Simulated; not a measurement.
# Y (P6_3/mmc): electron–phonon coupling and resistivity, part 2 of 3

Wanted: the electron–phonon coupling λ, α²F(ω) and the phonon-limited resistivity of Y (P6_3/mmc), on meshes from cheap to dear.

DFT PBE, scalar-relativistic, plane waves, PAW.

So far. Step 2 (Relaxing cell and atoms): The largest force is now zero by symmetry and the largest stress component 0.038 GPa. Step 3 (Relaxing tightly for phonons): The largest force is now zero by symmetry and the largest stress component 0.0031 GPa, small enough for phonons. The relaxed cell has a = 3.658, c = 5.668 Å (conventional setting).

## (4) Phonons by linear response: q 2×2×2, k 6×6×4

Before any scattering is computed, the phonons show whether the structure is a minimum.

The input, input.yaml:

```yaml
crystal:
  lattice:
    - [3.658240273, 0.0, 0.0]
    - [-1.8291201365, 3.1681290095, 0.0]
    - [0.0, 0.0, 5.6682789077]
  atoms:
    - { symbol: "Y", position: [0.3333333333, 0.6666666667, 0.25] }
    - { symbol: "Y", position: [0.6666666667, 0.3333333333, 0.75] }
kpoints:
  mp_grid: { grid: [6, 6, 4] }
hamiltonian:
  xc: pbe
scf:
  occupations: { method: methfessel_paxton, width: 0.2 }
output:
  eigenvalues: true
phonons:
  method: dfpt
  qmesh: [2, 2, 2]
  temperatures: { t_max: 1000, t_step: 50 }
  qpath:
    path:
      - [[0.0, 0.0, 0.0], [0.5, 0.0, 0.0], [0.33333333, 0.33333333, 0.0], [0.0, 0.0, 0.0], [0.0, 0.0, 0.5], [0.5, 0.0, 0.5], [0.33333333, 0.33333333, 0.5], [0.0, 0.0, 0.5]]
      - [[0.5, 0.0, 0.5], [0.5, 0.0, 0.0]]
      - [[0.33333333, 0.33333333, 0.5], [0.33333333, 0.33333333, 0.0]]
    npoints: 10
```

Launch:

```sh
$ dft run input.yaml --threads 4 --pin off --max-ram 10240MiB --backend cpu --events-out ev --progress --plain --runs-dir out
```

Numbers of over 12 decimals in the logs are rounded to 6 here.

Log:

```text
[...]
Crystal: 2 atoms, lattice volume = 65.694 Å³
Basis set: ecut = 420 eV, 1267 PW (Γ), exchange–correlation on 50×50×80 points (8 copies of the dense FFT grid, shifted against one another)
Bands: 15, of which v1, the nominal top of the filled ones, is band 11 counted from 1 (10 counted from 0)
Symmetry: 24 space group operations
k-points: 21 of 144
[...]
SCF iter   1: F=—  HF=-7697.351638 eV  |F-HF|=—  |Δ(HF+E_count)|=         —  Δρ=1.88e-3  dr2=2.36e-3  ethr=1.77e-3  ⟨swp⟩=4.6  Hψ=1357  notcnv=0
[...]
SCF iter   9: F=-7697.351819 eV  HF=-7697.351819 eV  |F-HF|=0.00e0  |Δ(HF+E_count)|=  1.09e-11  S|Δr|=    0.00e0  Δρ=1.37e-8  dr2=1.32e-13  ethr=1.00e-12  ⟨swp⟩=5.0  Hψ=1190  notcnv=0
SCF 1 converged in 9 iterations: F = -7697.351819 eV  dr2 = 1.32e-13
[...]
NSCF: frozen V_eff on 21 k-points
[...]
DFPT response loops at q = (0, 0, 0) (fractional): preconditioner auto → Kerker (q_TF=auto, 2.274 Å⁻¹) (partly filled bands, converged f_vac=0.000); β = 1.00, the filter's whole step (`scf.mixing.beta` (0.50) is not read by the response loops under this deck's `scf.mixing.preconditioner`; to damp them name `kerker` or `kerker_dos`, under which they read `scf.mixing.beta`, and type it under 1.00, their step now; both keys bind the ground state too); Broyden in place of MSR1
[...]
SCF converged after 9 iterations
Stability not checked: this state was not tested for a lower state beside it, because cold or Methfessel-Paxton smearing, or corrected tetrahedra, fill the levels in a way that the test cannot read (fill_not_monotonic; see scf.lower_state_search)
Free energy (F): -7697.351819 eV
[...]
Internal energy: -7697.349640 eV  (E = F + TS)
E sigma→0 (E₀):  -7697.351274 eV
Entropy (-TS):   -0.002179 eV (-1.090 meV/atom)
Fermi energy:    9.369495 eV
[...]
--- Band table (eV; the first three rows and the last of 21) ---
  k-point 0: bands = [... 7 lower, -13.0082, 4.6855, 7.5026, 10.2964, 11.0575, 11.0575, 11.4695, 11.6855]
  k-point 1: bands = [... 7 lower, -13.0717, 5.0913, 7.1828, 10.0494, 10.8960, 10.8960, 11.0840, 11.3706]
  k-point 2: bands = [... 7 lower, -13.1054, 6.1341, 6.1341, 10.3312, 10.3312, 10.9607, 10.9607, 10.9607]
  k-point 20: bands = [... 7 lower, -13.1126, 8.9440, 8.9440, 8.9641, 8.9641, 9.7329, 9.7329, 12.0997]
--- Phonons (Γ-DFPT): 2 representative perturbations + reference (Σ response iterations 6) ---
  ASR residual: 4.099e-6 → 0.000e0 eV/Å²; symmetrization residual: 1.663e-13 eV/Å²
  ASR residual per site (eV/Å²): 4.10e-6 4.10e-6
  Γ frequencies (cm⁻¹): 0.00 0.00 0.00 86.60 86.60 154.55
--- Phonons (arbitrary-q DFPT): 4 irreducible q on the 2×2×2 mesh ---
  q = [0.0000, 0.0000, 0.0000] (star 1, of the zone-centre solve; hermiticity 3.66e-15, symmetrization 4.26e-14): -0.00 -0.00 0.00 86.60 86.60 154.55
  q = [0.0000, 0.0000, -0.5000] (star 1, 2 solved perturbations in 60 linear systems a pass and spin channel, the states on 39 of 144 k-point pairs; hermiticity 6.47e-11, symmetrization 3.24e-11): 64.17 64.17 64.17 64.17 110.79 110.79
  q = [0.0000, -0.5000, 0.0000] (star 3, 3 solved perturbations on 39 of 144 k-point pairs; hermiticity 2.28e-14, symmetrization 2.19e-14): 78.00 88.58 123.71 135.12 137.61 143.75
[...]
sum rule: each row above includes the acoustic sum rule's correction from the zone centre's row sums; it moved no ω² by more than (0.11 cm⁻¹)²
  mesh force constants: q→R imaginary residual 7.99e-18; ASR residual 4.099e-6 → 0.000e0 eV/Å²; symmetrization residual 8.882e-16 eV/Å²
  interpolated dispersion: 93 rows × 6 modes
  density of states and harmonic sums: on the 20×20×12 q-mesh, interpolated from the force constants of a 2×2×2 supercell (no non-analytic term)
  largest difference from the sums on the solved wave vectors: F 8.50e-2 eV, S 1.17e-4 and C_V 3.23e-5 eV/K
  zero-point energy: 0.038681 eV/cell   skipped modes (ω ≤ 0): 3   left out of the sums: 1.04e-4 of the cell's modes: C_V's classical limit lies that fraction below 3 k_B per atom; for a crystal, a wire or a layer, F and S can be off by more, and a phonons.interpolated_qmesh denser along its periods is the remedy for the sampling
```

Wall time 13 s (4 threads of Arm Neoverse V1, shared host); peak memory 0.47 GiB.

Numbers from this step:

```
zero point energy                                                              : 0.03868 eV/cell
share of imaginary modes in the plain interpolation between solved wavevectors : 0
highest frequency, solved or plainly interpolated                              : 154.6 cm⁻¹
Debye temperature (second moment)                                              : 199 K
```

Solved on the 2×2×2 mesh alone; all other wavevectors are interpolated. Phonon branches along the path, in cm⁻¹:

| point | branch 1 | branch 2 | branch 3 | branch 4 | branch 5 | branch 6 |
| --- | --- | --- | --- | --- | --- | --- |
| Γ | 0 | 0 | 0 | 87 | 87 | 154 |
| halfway | 55 | 56 | 82 | 114 | 119 | 152 |
| M | 78 | 89 | 124 | 135 | 138 | 144 |
| halfway | 94 | 99 | 126 | 134 | 137 | 138 |
| K | 113 | 121 | 121 | 126 | 126 | 139 |
| halfway | 65 | 68 | 90 | 119 | 124 | 150 |
| Γ | 0 | 0 | 0 | 87 | 87 | 154 |
| halfway | 36 | 36 | 60 | 81 | 81 | 143 |
| A | 64 | 64 | 64 | 64 | 111 | 111 |
| halfway | 84 | 84 | 87 | 87 | 115 | 115 |
| L | 91 | 91 | 100 | 100 | 130 | 130 |
| halfway | 88 | 88 | 108 | 108 | 129 | 129 |
| H | 87 | 87 | 116 | 116 | 127 | 127 |
| halfway | 86 | 86 | 93 | 93 | 117 | 117 |
| A | 64 | 64 | 64 | 64 | 111 | 111 |
| jump to L | 91 | 91 | 100 | 100 | 130 | 130 |
| halfway | 83 | 84 | 114 | 124 | 134 | 136 |
| M | 78 | 89 | 124 | 135 | 138 | 144 |
| jump to H | 87 | 87 | 116 | 116 | 127 | 127 |
| halfway | 103 | 103 | 112 | 129 | 129 | 130 |
| K | 113 | 121 | 121 | 126 | 126 | 139 |

The phonon branches as a text plot (rows in cm⁻¹):

```
    151 |******          *******
    145 |      ***      *       *                           *
    138 |       ********                                  ***  **
    132 |     ******  ***        *       ****           *****
    126 |    ** *******  *              *    *****        * *****
    119 |    * *     * * *        *    *       *  **       * *  *
    113 |   *       *** * *        ****      ** *   **** **  ****
    106 |   * *     * *    *                *    *      **
    100 |  *       *   *   *      *      ***      *           *
     93 | *  *    *     *   *           ****       *    *
     87 |*      ***     **   ***      **    *********   ******
     80 |      ***              **                  **    ***
     74 |     **          *      *   *               **
     68 |   ***          *        ***                 **
     61 |    *             *    * *
     55 |  *              *
     48 |   *                    *
     42 |   *              **
     35 | **                    *
     29 |                   *
     23 | *                  * *
     16 |*                   * *
     10 |*
      3 |                     *
         Γ      M    K        Γ   A       L    H       A|L M|H  K
```

Lowest modes at the softest wavevector of the mesh. Modes at q = (0.000, 0.000, 0.500):

```
mode  frequency (cm⁻¹)
   1              64.2
   2              64.2
   3              64.2
   4              64.2
   5             110.8
   6             110.8
```

Displacements in mode 2 (64.2 cm⁻¹), the largest set to 1, in the home cell (x, y, z of the real part, then of the imaginary part):
```
Y1   0.00  0.99  0.00  0.00  0.14  0.00
Y2   0.37 -0.02  0.00 -0.38  0.00  0.00
```

Displacements in mode 5 (110.8 cm⁻¹), the largest set to 1, in the home cell (x, y, z of the real part, then of the imaginary part):
```
Y1   0.00  0.00 -0.07  0.00  0.00  0.06
Y2   0.00  0.00 -1.00  0.00  0.00  0.00
```

Among the solved wavevectors the lowest mode, translations apart, is 64.2 cm⁻¹, so these are real on this k mesh.

## (5) Electron–phonon run: q 2×2×2, k 6×6×4, scattering 8×8×8

The cheapest meshes give a first estimate and the cost of a run.

Changes to input.yaml since step 4:

```diff
@@ -26 +26,6 @@
     npoints: 10
+  electrical_resistivity:
+    mesh: [8, 8, 8]
+    temperatures: [20.0, 50.0, 80.0, 100.0, 150.0, 200.0, 273.0, 300.0, 400.0, 500.0, 600.0, 800.0]
+  superconductivity: { mesh: [8, 8, 8], eliashberg_equations: false }
+  electron_occupations: "off"
```

Log:

```text
[...]
Crystal: 2 atoms, lattice volume = 65.694 Å³
Basis set: ecut = 420 eV, 1267 PW (Γ), exchange–correlation on 50×50×80 points (8 copies of the dense FFT grid, shifted against one another)
Bands: 15, of which v1, the nominal top of the filled ones, is band 11 counted from 1 (10 counted from 0)
Symmetry: 24 space group operations
k-points: 21 of 144
[...]
SCF iter   1: F=—  HF=-7697.351638 eV  |F-HF|=—  |Δ(HF+E_count)|=         —  Δρ=1.88e-3  dr2=2.36e-3  ethr=1.77e-3  ⟨swp⟩=4.6  Hψ=1357  notcnv=0
[...]
SCF iter   9: F=-7697.351819 eV  HF=-7697.351819 eV  |F-HF|=0.00e0  |Δ(HF+E_count)|=  1.09e-11  S|Δr|=    0.00e0  Δρ=1.37e-8  dr2=1.32e-13  ethr=1.00e-12  ⟨swp⟩=5.0  Hψ=1190  notcnv=0
SCF 1 converged in 9 iterations: F = -7697.351819 eV  dr2 = 1.32e-13
[...]
SCF iter   1: F=—  HF=-7697.351638 eV  |F-HF|=—  |Δ(HF+E_count)|=         —  Δρ=1.88e-3  dr2=2.36e-3  ethr=1.77e-3  ⟨swp⟩=4.6  Hψ=1357  notcnv=0
[...]
SCF iter   9: F=-7697.351819 eV  HF=-7697.351819 eV  |F-HF|=1.82e-12  |Δ(HF+E_count)|=  1.09e-11  S|Δr|=    0.00e0  Δρ=1.33e-8  dr2=1.28e-13  ethr=1.00e-12  ⟨swp⟩=2.4  Hψ=641  notcnv=0
SCF 2 converged in 9 iterations: F = -7697.351819 eV  dr2 = 1.28e-13
[...]
SCF converged after 9 iterations
[...]
Free energy (F): -7697.351819 eV
[...]
Internal energy: -7697.349640 eV  (E = F + TS)
E sigma→0 (E₀):  -7697.351274 eV
Entropy (-TS):   -0.002179 eV (-1.090 meV/atom)
Fermi energy:    9.369495 eV
[...]
--- Band table (eV; the first three rows and the last of 21) ---
  k-point 0: bands = [... 7 lower, -13.0082, 4.6855, 7.5026, 10.2964, 11.0575, 11.0575, 11.4695, 11.6855]
  k-point 1: bands = [... 7 lower, -13.0717, 5.0913, 7.1828, 10.0494, 10.8960, 10.8960, 11.0840, 11.3706]
  k-point 2: bands = [... 7 lower, -13.1054, 6.1341, 6.1341, 10.3312, 10.3312, 10.9607, 10.9607, 10.9607]
  k-point 20: bands = [... 7 lower, -13.1126, 8.9440, 8.9440, 8.9641, 8.9641, 9.7329, 9.7329, 12.0997]
[...]
ASR residual: 7.828e-6 → 0.000e0 eV/Å²; symmetrization residual: 1.663e-13 eV/Å²
  ASR residual per site (eV/Å²): 7.83e-6 7.83e-6
  Γ frequencies (cm⁻¹): 0.00 0.00 0.00 86.60 86.60 154.55
--- Phonons (arbitrary-q DFPT): 4 irreducible q on the 2×2×2 mesh ---
[...]
interpolated dispersion: 93 rows × 6 modes
[...]
--- Electrical resistivity: potentials and phonons of a 2×2×2 supercell ---
  scattering by harmonic phonons alone, with no dipole-dipole term; scattering by other electrons, impurities, surfaces and spin disorder is left out, and so is spin–orbit coupling
  the resistivity is that of a variational response, whose dependence on the energy is improved iteratively
  at the Fermi level of each mesh (of a tensor a third of its trace):
           mesh   spin    states/(eV spin)  plasma energy (eV)         λ      λ_tr    ħω_log (meV)
          8×8×8                     1.9060              3.8374    0.5281    0.5838          12.107
          4×4×4                     2.3034              3.6095    0.6106    0.7122          12.115
  resistivity on the deck's mesh, µΩ·cm:
     T (K)       trace/3  mesh converged            xx            yy            zz    lowest order   relaxation time
     20.00     1.1527e-1              no     1.3894e-1     1.3894e-1     6.7924e-2       2.1045e-1         1.3458e-1
     50.00      3.6960e0              no      4.3683e0      4.3683e0      2.3513e0        4.4623e0          3.6276e0
     80.00      9.8438e0              no      1.1653e1      1.1653e1      6.2254e0        1.0550e1          9.3432e0
    100.00      1.3908e1              no      1.6476e1      1.6476e1      8.7727e0        1.4581e1          1.3130e1
    150.00      2.3555e1              no      2.7926e1      2.7926e1      1.4815e1        2.4339e1          2.2159e1
    200.00      3.2846e1              no      3.8955e1      3.8955e1      2.0628e1        3.3860e1          3.0874e1
    273.00      4.6253e1              no      5.4890e1      5.4890e1      2.8980e1        4.7689e1          4.3463e1
    300.00      5.1219e1              no      6.0801e1      6.0801e1      3.2054e1        5.2831e1          4.8128e1
    400.00      6.9777e1              no      8.2948e1      8.2948e1      4.3436e1        7.2144e1          6.5575e1
    500.00      8.8667e1              no      1.0556e2      1.0556e2      5.4872e1        9.1957e1          8.3333e1
    600.00      1.0783e2              no      1.2854e2      1.2854e2      6.6411e1        1.1224e2          1.0135e2
    800.00      1.4649e2              no      1.7477e2      1.7477e2      8.9931e1        1.5382e2          1.3762e2
  mean free path at 20 K (of a tensor a third of its trace): 1266 nm by what each carries, 1036 by the Fermi surface alone
  Hall coefficient in a weak field at 20 K (a third of the trace): -6.542e-11 m³/C (how far it moves between the two finest meshes is not known); by each state's relaxation time: -1.034e-10 m³/C; by a constant relaxation time: -5.578e-11 m³/C
[...]
the resistivity times a path that all electrons share, by the Fermi surface of the deck's mesh alone (a third of the trace): 1.190e-15 Ω·m²
  not converged in the mesh (λ; λ_tr; the resistivity at 20 K by 41.13 %; the resistivity at 50 K by 72.64 %; the resistivity at 80 K by 75.27 %; the resistivity at 100 K by 74.70 %; the resistivity at 150 K by 70.56 %; the resistivity at 200 K by 65.62 %; the resistivity at 273 K by 59.20 %; the resistivity at 300 K by 57.18 %; the resistivity at 400 K by 50.91 %; the resistivity at 500 K by 46.06 %; the resistivity [...]
  vibrations of 8 cells: unjudged by the run; compare a larger repeat
  the changes of the potential over all sites missed a rigid shift's by 0.00 % (the site terms' by 0.01 %)
  between the force constants' wavevectors the phonons are obtained by Fourier interpolation alone: phonons.electron_occupations is off
--- Superconductivity: potentials and phonons of a 2×2×2 supercell ---
  pairing by harmonic phonons, in the closed forms alone; spin fluctuations are left out, and so is spin–orbit coupling
           mesh         λ    ħω_log (meV)  μ* declared at (meV)
          8×8×8    0.5281          12.107               12.905
          4×4×4    0.6106          12.115               12.902
  λ by the species' shares of the modes' patterns: Y 0.5281
  transition temperature on the deck's mesh (K), isotropic and anisotropic, restricted to the Fermi surface (FSR) and over the full bandwidth (FBW), and the last with the density of states resolved in a narrower window:
        μ*   McMillan   Allen–Dynes      iso. FSR      iso. FBW    aniso. FSR    aniso. FBW  narrow window
      0.08      2.708         2.772             -             -             -             -              -
      0.10      2.102         2.148             -             -             -             -              -
      0.12      1.574         1.606             -             -             -             -              -
      0.13      1.340         1.366             -             -             -             -              -
      0.14      1.127         1.148             -             -             -             -              -
      0.16      0.763         0.776             -             -             -             -              -
      0.20      0.276         0.280             -             -             -             -              -
  not judged without the Eliashberg equations: between neighbouring meshes, the two finest first, λ moves by 15.63 %
  vibrations of 8 cells: unjudged by the run; compare a larger repeat
[...]
```

It took 39 s on 4 threads; peak memory 0.75 GiB.

Numbers from this step:

```yaml
resistivity_at_300_k: 51.22 μΩ cm, mean of the axes
coupling_constant_lambda: 0.5281
density_of_states_at_the_fermi_level: 1.906 states/eV a spin and cell
log_mean_phonon_energy_omega_log: 12.11 meV
transport_coupling_constant_lambda_tr: 0.5831, 0.5831, 0.5852 (xx, yy, zz)
drude_plasma_energy: 3.382, 3.382, 4.616 eV (xx, yy, zz)
resistivity_times_mean_free_path: 14.26, 14.26, 7.171 × 10⁻¹⁶ Ω m² (xx, yy, zz)
second_moment_phonon_energy_omega: 12.90 meV
coupling_lambda_by_branch: 0.107, 0.103, 0.0904, 0.0721, 0.0866, 0.0687 (branches by rank of frequency)
```

Phonon-limited, linearised Boltzmann equation on a 8x8x8 mesh. The resistivity by temperature; values in μΩ cm:

| temperature (K) | along x | along z |
| --- | --- | --- |
| 20 | 0.139 | 0.0679 |
| 50 | 4.37 | 2.35 |
| 80 | 11.7 | 6.22 |
| 100 | 16.5 | 8.77 |
| 150 | 27.9 | 14.8 |
| 200 | 39.0 | 20.6 |
| 273 | 54.9 | 29.0 |
| 300 | 60.8 | 32.0 |
| 400 | 83.0 | 43.4 |
| 500 | 106 | 54.9 |
| 600 | 128 | 66.4 |
| 800 | 175 | 89.9 |

By its own test the run is not converged in the mesh. λ = 0.528 and 51.2 μΩ cm at 300 K. The run's own test puts 57 % between its two finest meshes on the component of the resistivity at 300 K that moves most, so it is not converged. By the run's own test λ moves by 16 % between its two finest scattering meshes.

## (6) Resistivity: q 3×3×2, k 9×9×4, scattering 12×12×8

The next rung changes the q mesh, which sets the reach of the force constants and couplings; the k mesh of the density and its response; the scattering mesh, which samples the Fermi surface; the phonon self-energy between the q points, now taken in.

input.yaml, the sections that differ from step 5:

```yaml
kpoints:
  mp_grid: { grid: [9, 9, 4] }
phonons:
  method: dfpt
  qmesh: [3, 3, 2]
  temperatures: { t_max: 1000, t_step: 50 }
  qpath:
    path:
      - [[0.0, 0.0, 0.0], [0.5, 0.0, 0.0], [0.33333333, 0.33333333, 0.0], [0.0, 0.0, 0.0], [0.0, 0.0, 0.5], [0.5, 0.0, 0.5], [0.33333333, 0.33333333, 0.5], [0.0, 0.0, 0.5]]
      - [[0.5, 0.0, 0.5], [0.5, 0.0, 0.0]]
      - [[0.33333333, 0.33333333, 0.5], [0.33333333, 0.33333333, 0.0]]
    npoints: 10
  electrical_resistivity:
    mesh: [12, 12, 8]
    temperatures: [20.0, 50.0, 80.0, 100.0, 150.0, 200.0, 273.0, 300.0, 400.0, 500.0, 600.0, 800.0]
  superconductivity: { mesh: [12, 12, 8] }
# crystal, hamiltonian, scf, output: as in step 5
```

Log:

```text
[...]
Crystal: 2 atoms, lattice volume = 65.694 Å³
Basis set: ecut = 420 eV, 1267 PW (Γ), exchange–correlation on 50×50×80 points (8 copies of the dense FFT grid, shifted against one another)
Bands: 15, of which v1, the nominal top of the filled ones, is band 11 counted from 1 (10 counted from 0)
Symmetry: 24 space group operations
k-points: 36 of 324
[...]
gaps at the Fermi level over the full bandwidth under μ* = 0.1, 0.629 K: 0.258 to 0.541 meV
[...]
not converged in the mesh (λ, the transition temperature): between neighbouring meshes, the two finest first, λ moves by 2.43 % and the anisotropic transition temperature over the full bandwidth at μ* = 0.13 by 10.02 %; converged means that the two finest part by at most 2.00 % and 5.00 %
  vibrations of 18 cells: unjudged by the run; compare a larger repeat
[...]
[key lines of the parts left out:]
SCF converged after 9 iterations
Free energy (F): -7697.345752 eV
Fermi energy:    9.344306 eV
```

Wall time 3 min (4 threads); peak memory 2.4 GiB.

This step gave:

```
zero point energy                                 : 0.03920 eV/cell
highest frequency, solved or plainly interpolated : 154.8 cm⁻¹
Debye temperature (second moment)                 : 202 K
resistivity at 300 K                              : 58.14 μΩ cm, mean of the axes
coupling constant λ                               : 0.5609
density of states at the Fermi level              : 1.811 states/eV a spin and cell
log mean phonon energy ħω_log                     : 11.27 meV
transport coupling constant λ_tr                  : 0.6316, 0.6316, 0.6419 (xx, yy, zz)
Drude plasma energy                               : 3.25, 3.25, 4.717 eV (xx, yy, zz)
resistivity times mean free path                  : 15.47, 15.47, 7.086 × 10⁻¹⁶ Ω m² (xx, yy, zz)
second-moment phonon energy ħω₂                   : 12.13 meV
coupling λ by branch                              : 0.139, 0.118, 0.0935, 0.0799, 0.0747, 0.0566 (branches by rank of frequency)
```

By its own test the run is not converged in the mesh. λ = 0.561 and 58.1 μΩ cm at 300 K, against 0.528 and 51.2 in the run with q 2×2×2, k 6×6×4, scattering 8×8×8 (+6.2 % and +13.5 %). The run's own test puts 30 % between its two finest meshes on the component of the resistivity at 300 K that moves most, more than that change.

[end of part 2 of 3]

[Logs are printed without paths, hosts, clocks, repeated set-up lines and the standing remarks that a program may print on its own settings, such as how far it seeks lower states.]

[Hosts, paths, dates, database ids (printed as entryN), source tags and the programs' standing remarks are cut or masked in the printed files.]
